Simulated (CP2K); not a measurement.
# NEXAFS of methyl isothiocyanate from linear-response TDDFT, part 2 of 2

Where do the core excitations of methyl isothiocyanate lie (C K edge), and which settings decide that?

CP2K 2026.2; core excitations of methyl isothiocyanate by linear-response TDDFT with core-valence separation.

So far. Step 2 (Geometry): The optimisation converged. Bond lengths (Å): C1–N2 1.427, N2–C3 1.201, C3–S4 1.584, C–H 1.097 to 1.100.

## (4) GW2X correction, C K edge

Level of this step: core excitations by linear-response TDDFT with core-valence separation, all-electron GAPW, PBEh(45%), GW2X correction of the core level (CP2K).

Changed: GW2X switched on. The orbitals of the earlier run with this functional and basis are copied in, so most of the SCF is skipped.

run.inp reads:

```
&GLOBAL
  PROJECT mol
  RUN_TYPE ENERGY
  PRINT_LEVEL LOW
  PREFERRED_DIAG_LIBRARY SCALAPACK
&END GLOBAL
&FORCE_EVAL
  &DFT
    BASIS_SET_FILE_NAME EMSL_BASIS_SETS
    POTENTIAL_FILE_NAME POTENTIAL
    AUTO_BASIS RI_XAS MEDIUM
    CHARGE 0
    &MGRID
      CUTOFF 300
      REL_CUTOFF 50
      NGRIDS 5
    &END MGRID
    &QS
      METHOD GAPW
    &END QS
    &POISSON
      PERIODIC NONE
      PSOLVER WAVELET
    &END POISSON
    &SCF
      SCF_GUESS RESTART
      EPS_SCF 1.0E-07
      MAX_SCF 60
    &END SCF
    &XC
      &XC_FUNCTIONAL
        &HYB_GGA_XC_PBEH
          _BETA 0.45
        &END HYB_GGA_XC_PBEH
      &END XC_FUNCTIONAL
      &HF
        FRACTION 0.45
        &MEMORY
          MAX_MEMORY 3000
        &END MEMORY
      &END HF
    &END XC
    &XAS_TDP
      &DONOR_STATES
        DEFINE_EXCITED BY_INDEX
        ATOM_LIST 1 3
        STATE_TYPES 1s 1s
        N_SEARCH 8
        LOCALIZE
      &END DONOR_STATES
      TAMM_DANCOFF T
      N_EXCITED 30
      GRID C 150 200
      &KERNEL
        RI_REGION 3
        &XC_FUNCTIONAL
          &HYB_GGA_XC_PBEH
            _BETA 0.45
          &END HYB_GGA_XC_PBEH
        &END XC_FUNCTIONAL
        &EXACT_EXCHANGE
          FRACTION 0.45
        &END EXACT_EXCHANGE
      &END KERNEL
      &GW2X
      &END GW2X
    &END XAS_TDP
    &LOCALIZE
    &END LOCALIZE
  &END DFT
  &SUBSYS
    &CELL
      ABC 13 13 13
      PERIODIC NONE
    &END CELL
    &TOPOLOGY
      &CENTER_COORDINATES
      &END CENTER_COORDINATES
    &END TOPOLOGY
    &COORD
      C    -0.984924   -0.024201    0.004653
      N     0.375463    0.408215    0.015422
      C     1.544204    0.130458   -0.002544
      S     3.109377   -0.109808   -0.022142
      H    -1.201615   -0.589774   -0.913369
      H    -1.648932    0.847851    0.042748
      H    -1.193573   -0.662740    0.875233
    &END COORD
    &KIND C
      BASIS_SET aug-cc-pVDZ
      POTENTIAL ALL
    &END KIND
    &KIND N
      BASIS_SET aug-cc-pVDZ
      POTENTIAL ALL
    &END KIND
    &KIND S
      BASIS_SET aug-cc-pVDZ
      POTENTIAL ALL
    &END KIND
    &KIND H
      BASIS_SET aug-cc-pVDZ
      POTENTIAL ALL
    &END KIND
  &END SUBSYS
&END FORCE_EVAL
```

Command:

```console
$ OMP_NUM_THREADS=2 cp2k.psmp -i run.inp -o run.out
```

Numbers of over 12 decimals in the logs are rounded to 6 here.

Log:

```text
 [... SCF ...]
 Total energy:                                              -530.700895
 [...]
  # Start of calculations for donor state of type 1s for atom   1 of kind C
    The following localized MO(s) have been associated with the donor state(s)
    based on the overlap with the components of a minimal STO basis:
                                             Spin   MO index     overlap(sum)
                                                1          4          0.99506
    The next best overlap for spin 1 is 0.00000 for MO with index    1
    Mulliken population analysis retricted to the associated MO(s) yields:
                                                  Spin  MO index     charge
                                                     1         4      0.995
    - GW2X correction for donor MO with spin  1 and MO index    4:
                             iteration                convergence (eV)
                                     1                       11.177991
                                     2                        1.467806
                                     3                        0.011443
                                     4                        0.000001
      Final GW2X shift for this donor MO (eV):   6.425039
    Calculations done:
    First singlet XAS excitation energy (eV):                291.026594
    Ionization potentials for XPS (GW2X):                    294.253302
  # Start of calculations for donor state of type 1s for atom   3 of kind C
    The following localized MO(s) have been associated with the donor state(s)
    based on the overlap with the components of a minimal STO basis:
                                             Spin   MO index     overlap(sum)
                                                1          3          1.00044
    The next best overlap for spin 1 is 0.00000 for MO with index    1
    Mulliken population analysis retricted to the associated MO(s) yields:
                                                  Spin  MO index     charge
                                                     1         3      1.001
    - GW2X correction for donor MO with spin  1 and MO index    3:
                             iteration                convergence (eV)
                                     1                       11.386287
                                     2                        2.142845
                                     3                        0.031018
                                     4                        0.000006
      Final GW2X shift for this donor MO (eV):   5.556014
    Calculations done:
    First singlet XAS excitation energy (eV):                288.609104
    Ionization potentials for XPS (GW2X):                    294.811083
  !===========================================================================!
  !     End of TDDFPT driven X-rays absorption spectroscopy calculations      !
  !===========================================================================!
 ENERGY| Total FORCE_EVAL ( QS ) energy [hartree]           -529.451727
```

Wall time 16 s (2 threads of Arm Neoverse V2, shared host); peak memory 1.4 GiB; 25 s of CPU time.

The closing ENERGY line (-529.452 Ha) differs from the SCF total energy (-530.701 Ha); it is printed after the GW2X step and isn't used here.

Against PBEh(45%) in aug-cc-pVDZ, the leading lines move by +6.43 eV (C1, to 291.03) and +5.56 eV (C3, to 288.61).

```
atom  GW2X shift (eV)  core ionisation energy (eV)  leading line (eV)  term value (eV)
  C1             6.43                       294.25             291.03             3.22
  C3             5.56                       294.81             288.61             6.20
```

## (5) Another functional, C K edge

Changed: functional from PBEh(45%) to PBEh(60%).

run.inp reads:

```
&GLOBAL
  PROJECT mol
  RUN_TYPE ENERGY
  PRINT_LEVEL LOW
  PREFERRED_DIAG_LIBRARY SCALAPACK
&END GLOBAL
&FORCE_EVAL
  &DFT
    BASIS_SET_FILE_NAME EMSL_BASIS_SETS
    POTENTIAL_FILE_NAME POTENTIAL
    AUTO_BASIS RI_XAS MEDIUM
    CHARGE 0
    &MGRID
      CUTOFF 300
      REL_CUTOFF 50
      NGRIDS 5
    &END MGRID
    &QS
      METHOD GAPW
    &END QS
    &POISSON
      PERIODIC NONE
      PSOLVER WAVELET
    &END POISSON
    &SCF
      SCF_GUESS ATOMIC
      EPS_SCF 1.0E-07
      MAX_SCF 60
    &END SCF
    &XC
      &XC_FUNCTIONAL
        &HYB_GGA_XC_PBEH
          _BETA 0.60
        &END HYB_GGA_XC_PBEH
      &END XC_FUNCTIONAL
      &HF
        FRACTION 0.6
        &MEMORY
          MAX_MEMORY 3000
        &END MEMORY
      &END HF
    &END XC
    &XAS_TDP
      &DONOR_STATES
        DEFINE_EXCITED BY_INDEX
        ATOM_LIST 1 3
        STATE_TYPES 1s 1s
        N_SEARCH 8
        LOCALIZE
      &END DONOR_STATES
      TAMM_DANCOFF T
      N_EXCITED 30
      GRID C 150 200
      &KERNEL
        RI_REGION 3
        &XC_FUNCTIONAL
          &HYB_GGA_XC_PBEH
            _BETA 0.60
          &END HYB_GGA_XC_PBEH
        &END XC_FUNCTIONAL
        &EXACT_EXCHANGE
          FRACTION 0.6
        &END EXACT_EXCHANGE
      &END KERNEL
    &END XAS_TDP
    &LOCALIZE
    &END LOCALIZE
  &END DFT
  &SUBSYS
    &CELL
      ABC 13 13 13
      PERIODIC NONE
    &END CELL
    &TOPOLOGY
      &CENTER_COORDINATES
      &END CENTER_COORDINATES
    &END TOPOLOGY
    &COORD
      C    -0.984924   -0.024201    0.004653
      N     0.375463    0.408215    0.015422
      C     1.544204    0.130458   -0.002544
      S     3.109377   -0.109808   -0.022142
      H    -1.201615   -0.589774   -0.913369
      H    -1.648932    0.847851    0.042748
      H    -1.193573   -0.662740    0.875233
    &END COORD
    &KIND C
      BASIS_SET aug-cc-pVDZ
      POTENTIAL ALL
    &END KIND
    &KIND N
      BASIS_SET aug-cc-pVDZ
      POTENTIAL ALL
    &END KIND
    &KIND S
      BASIS_SET aug-cc-pVDZ
      POTENTIAL ALL
    &END KIND
    &KIND H
      BASIS_SET aug-cc-pVDZ
      POTENTIAL ALL
    &END KIND
  &END SUBSYS
&END FORCE_EVAL
```

Log:

```text
 [... SCF ...]
 Total energy:                                              -530.726047
 [...]
  # Start of calculations for donor state of type 1s for atom   1 of kind C
    The following localized MO(s) have been associated with the donor state(s)
    based on the overlap with the components of a minimal STO basis:
                                             Spin   MO index     overlap(sum)
                                                1          4          0.99568
[...]
Mulliken population analysis retricted to the associated MO(s) yields:
                                                  Spin  MO index     charge
                                                     1         3      1.001
    Calculations done:
    First singlet XAS excitation energy (eV):                286.814619
  !===========================================================================!
  !     End of TDDFPT driven X-rays absorption spectroscopy calculations      !
  !===========================================================================!
 ENERGY| Total FORCE_EVAL ( QS ) energy [hartree]           -530.726047
```

Elapsed: 48 s, on 2 threads; peak memory 1.4 GiB.

Against PBEh(45%) in aug-cc-pVDZ, the leading lines move by +4.52 eV (C1, to 289.12) and +3.76 eV (C3, to 286.81); the strength of C1's goes from 0.0161 to 0.0379. The next line of C1 over the strength cut lies 0.83 eV higher, against 0.73.

## (6) Another basis, C K edge

Changed: basis from aug-cc-pVDZ to 6-31G*.

run.inp reads:

```
&GLOBAL
  PROJECT mol
  RUN_TYPE ENERGY
  PRINT_LEVEL LOW
  PREFERRED_DIAG_LIBRARY SCALAPACK
&END GLOBAL
&FORCE_EVAL
  &DFT
    BASIS_SET_FILE_NAME EMSL_BASIS_SETS
    POTENTIAL_FILE_NAME POTENTIAL
    AUTO_BASIS RI_XAS MEDIUM
    CHARGE 0
    &MGRID
      CUTOFF 300
      REL_CUTOFF 50
      NGRIDS 5
    &END MGRID
    &QS
      METHOD GAPW
    &END QS
    &POISSON
      PERIODIC NONE
      PSOLVER WAVELET
    &END POISSON
    &SCF
      SCF_GUESS ATOMIC
      EPS_SCF 1.0E-07
      MAX_SCF 60
    &END SCF
    &XC
      &XC_FUNCTIONAL
        &HYB_GGA_XC_PBEH
          _BETA 0.45
        &END HYB_GGA_XC_PBEH
      &END XC_FUNCTIONAL
      &HF
        FRACTION 0.45
        &MEMORY
          MAX_MEMORY 3000
        &END MEMORY
      &END HF
    &END XC
    &XAS_TDP
      &DONOR_STATES
        DEFINE_EXCITED BY_INDEX
        ATOM_LIST 1 3
        STATE_TYPES 1s 1s
        N_SEARCH 8
        LOCALIZE
      &END DONOR_STATES
      TAMM_DANCOFF T
      N_EXCITED 30
      GRID C 150 200
      &KERNEL
        RI_REGION 3
        &XC_FUNCTIONAL
          &HYB_GGA_XC_PBEH
            _BETA 0.45
          &END HYB_GGA_XC_PBEH
        &END XC_FUNCTIONAL
        &EXACT_EXCHANGE
          FRACTION 0.45
        &END EXACT_EXCHANGE
      &END KERNEL
    &END XAS_TDP
    &LOCALIZE
    &END LOCALIZE
  &END DFT
  &SUBSYS
    &CELL
      ABC 13 13 13
      PERIODIC NONE
    &END CELL
    &TOPOLOGY
      &CENTER_COORDINATES
      &END CENTER_COORDINATES
    &END TOPOLOGY
    &COORD
      C    -0.984924   -0.024201    0.004653
      N     0.375463    0.408215    0.015422
      C     1.544204    0.130458   -0.002544
      S     3.109377   -0.109808   -0.022142
      H    -1.201615   -0.589774   -0.913369
      H    -1.648932    0.847851    0.042748
      H    -1.193573   -0.662740    0.875233
    &END COORD
    &KIND C
      BASIS_SET 6-31G*
      POTENTIAL ALL
    &END KIND
    &KIND N
      BASIS_SET 6-31G*
      POTENTIAL ALL
    &END KIND
    &KIND S
      BASIS_SET 6-31G*
      POTENTIAL ALL
    &END KIND
    &KIND H
      BASIS_SET 6-31G*
      POTENTIAL ALL
    &END KIND
  &END SUBSYS
&END FORCE_EVAL
```

Log:

```text
 [... SCF ...]
 Total energy:                                              -530.659418
 [...]
  # Start of calculations for donor state of type 1s for atom   1 of kind C
    The following localized MO(s) have been associated with the donor state(s)
    based on the overlap with the components of a minimal STO basis:
                                             Spin   MO index     overlap(sum)
                                                1          4          0.99811
[...]
Mulliken population analysis retricted to the associated MO(s) yields:
                                                  Spin  MO index     charge
                                                     1         3      1.002
    Calculations done:
    First singlet XAS excitation energy (eV):                283.068657
  !===========================================================================!
  !     End of TDDFPT driven X-rays absorption spectroscopy calculations      !
  !===========================================================================!
 ENERGY| Total FORCE_EVAL ( QS ) energy [hartree]           -530.659418
```

Elapsed: 34 s, on 2 threads; peak memory 1.2 GiB.

Against PBEh(45%) in aug-cc-pVDZ, the leading lines move by -0.01 eV (C1, to 284.59) and +0.02 eV (C3, to 283.07); the strength of C1's goes from 0.0161 to 0.0233. The next line of C1 over the strength cut lies 0.88 eV higher, against 0.73.

```
                    atom  energy (eV)  states  strength, one atom
C1 (bonded to N and 3 H)       284.59       1              0.0233
                               285.47       1              0.0081
                               286.44       1              0.0290
                               286.99       1              0.0364
  C3 (bonded to N and S)       283.07       1              0.0673
                               283.68       1              0.0661
                               288.17       1              0.0069
                               289.97       1              0.0062
```

## (7) A changed run, C K edge

In this try the input is made faulty on purpose, to show what that does.

run.inp reads:

```
&GLOBAL
  PROJECT mol
  RUN_TYPE ENERGY
  PRINT_LEVEL LOW
  PREFERRED_DIAG_LIBRARY SCALAPACK
&END GLOBAL
&FORCE_EVAL
  &DFT
    BASIS_SET_FILE_NAME EMSL_BASIS_SETS
    POTENTIAL_FILE_NAME POTENTIAL
    AUTO_BASIS RI_XAS MEDIUM
    CHARGE 0
    &MGRID
      CUTOFF 60
      REL_CUTOFF 50
      NGRIDS 5
    &END MGRID
    &QS
      METHOD GAPW
    &END QS
    &POISSON
      PERIODIC NONE
      PSOLVER WAVELET
    &END POISSON
    &SCF
      SCF_GUESS ATOMIC
      EPS_SCF 1.0E-07
      MAX_SCF 60
    &END SCF
    &XC
      &XC_FUNCTIONAL
        &HYB_GGA_XC_PBEH
          _BETA 0.45
        &END HYB_GGA_XC_PBEH
      &END XC_FUNCTIONAL
      &HF
        FRACTION 0.45
        &MEMORY
          MAX_MEMORY 3000
        &END MEMORY
      &END HF
    &END XC
    &XAS_TDP
      &DONOR_STATES
        DEFINE_EXCITED BY_INDEX
        ATOM_LIST 1 3
        STATE_TYPES 1s 1s
        N_SEARCH 8
        LOCALIZE
      &END DONOR_STATES
      TAMM_DANCOFF T
      N_EXCITED 30
      GRID C 150 200
      &KERNEL
        RI_REGION 3
        &XC_FUNCTIONAL
          &HYB_GGA_XC_PBEH
            _BETA 0.45
          &END HYB_GGA_XC_PBEH
        &END XC_FUNCTIONAL
        &EXACT_EXCHANGE
          FRACTION 0.45
        &END EXACT_EXCHANGE
      &END KERNEL
    &END XAS_TDP
    &LOCALIZE
    &END LOCALIZE
  &END DFT
  &SUBSYS
    &CELL
      ABC 13 13 13
      PERIODIC NONE
    &END CELL
    &TOPOLOGY
      &CENTER_COORDINATES
      &END CENTER_COORDINATES
    &END TOPOLOGY
    &COORD
      C    -0.984924   -0.024201    0.004653
      N     0.375463    0.408215    0.015422
      C     1.544204    0.130458   -0.002544
      S     3.109377   -0.109808   -0.022142
      H    -1.201615   -0.589774   -0.913369
      H    -1.648932    0.847851    0.042748
      H    -1.193573   -0.662740    0.875233
    &END COORD
    &KIND C
      BASIS_SET aug-cc-pVDZ
      POTENTIAL ALL
    &END KIND
    &KIND N
      BASIS_SET aug-cc-pVDZ
      POTENTIAL ALL
    &END KIND
    &KIND S
      BASIS_SET aug-cc-pVDZ
      POTENTIAL ALL
    &END KIND
    &KIND H
      BASIS_SET aug-cc-pVDZ
      POTENTIAL ALL
    &END KIND
  &END SUBSYS
&END FORCE_EVAL
```

Log:

```text
 [... SCF ...]
 Total energy:                                              -526.973631
 [...]
  # Start of calculations for donor state of type 1s for atom   1 of kind C
    The following localized MO(s) have been associated with the donor state(s)
    based on the overlap with the components of a minimal STO basis:
                                             Spin   MO index     overlap(sum)
                                                1          4          0.99615
[...]
Mulliken population analysis retricted to the associated MO(s) yields:
                                                  Spin  MO index     charge
                                                     1         3      0.995
    Calculations done:
    First singlet XAS excitation energy (eV):                293.333605
  !===========================================================================!
  !     End of TDDFPT driven X-rays absorption spectroscopy calculations      !
  !===========================================================================!
 ENERGY| Total FORCE_EVAL ( QS ) energy [hartree]           -526.973631
```

Elapsed: 18 s, on 2 threads; peak memory 0.79 GiB; 31 s of CPU time.

The input has a fault: the plane-wave cutoff is far too low. Against PBEh(45%) in aug-cc-pVDZ, the leading lines move by -5.09 eV (C1, to 279.51) and +10.28 eV (C3, to 293.33); the strength of C1's goes from 0.0161 to 0.0180. The next line of C1 over the strength cut lies 1.02 eV higher, against 0.73.

```
                    atom  energy (eV)  states  strength, one atom
C1 (bonded to N and 3 H)       279.51       1              0.0180
                               280.53       1              0.0135
                               280.65       1              0.0059
                               281.28       1              0.0276
  C3 (bonded to N and S)       293.33       1              0.0685
                               294.58       1              0.0629
                               298.04       1              0.0022
                               298.66       1              0.0045
```

## (8) The C K edge level by level

```
           level  exact exchange (%)  C1 (eV)  C3 (eV)
       PBEh(45%)                  45   284.60   283.05
       PBEh(60%)                  60   289.12   286.81
PBEh(45%) + GW2X                  45   291.03   288.61
```

Leading lines.

## (9) Summary of results

```json
{
  "C 1s ionisation energy, PBEh(45%) + GW2X": "C1 294.25 and C3 294.81 eV",
  "C K edge, leading lines, PBEh(45%) + GW2X": "C1 291.03 eV and C3 288.61 eV"
}
```

What this shows: At the C K edge the leading line of C1 moves from 284.6 eV (PBEh(45%)) to 289.1 eV (PBEh(60%)); with GW2X it lies at 291.0 eV (PBEh(45%)). At PBEh(45%) + GW2X the leading lines run from C3 (bonded to N and S) to C1 (bonded to N and 3 H) over 2.42 eV. Runs at the S K edge aren't shown: these contracted bases don't describe a second-row 1s level, and GW2X moved it by tens of eV. Lines are vertical, at one geometry, with no vibrational structure. GW2X ionisation energies and lines can be off by 1 to 2 eV either way, and a good line position may hide errors that cancel. These values hold no scalar relativity, about 0.1 eV for C 1s. Rydberg lines, and the discretised continuum above threshold, depend on the basis and the box.

[Banner, clock and machine lines of the logs are left out without a mark of their own.]

[Logs are printed without paths, hosts, clocks, repeated set-up lines and the standing remarks that a program may print on its own settings, such as how far it seeks lower states.]

[Hosts, paths, dates, database ids (printed as entryN), source tags and the programs' standing remarks are cut or masked in the printed files.]
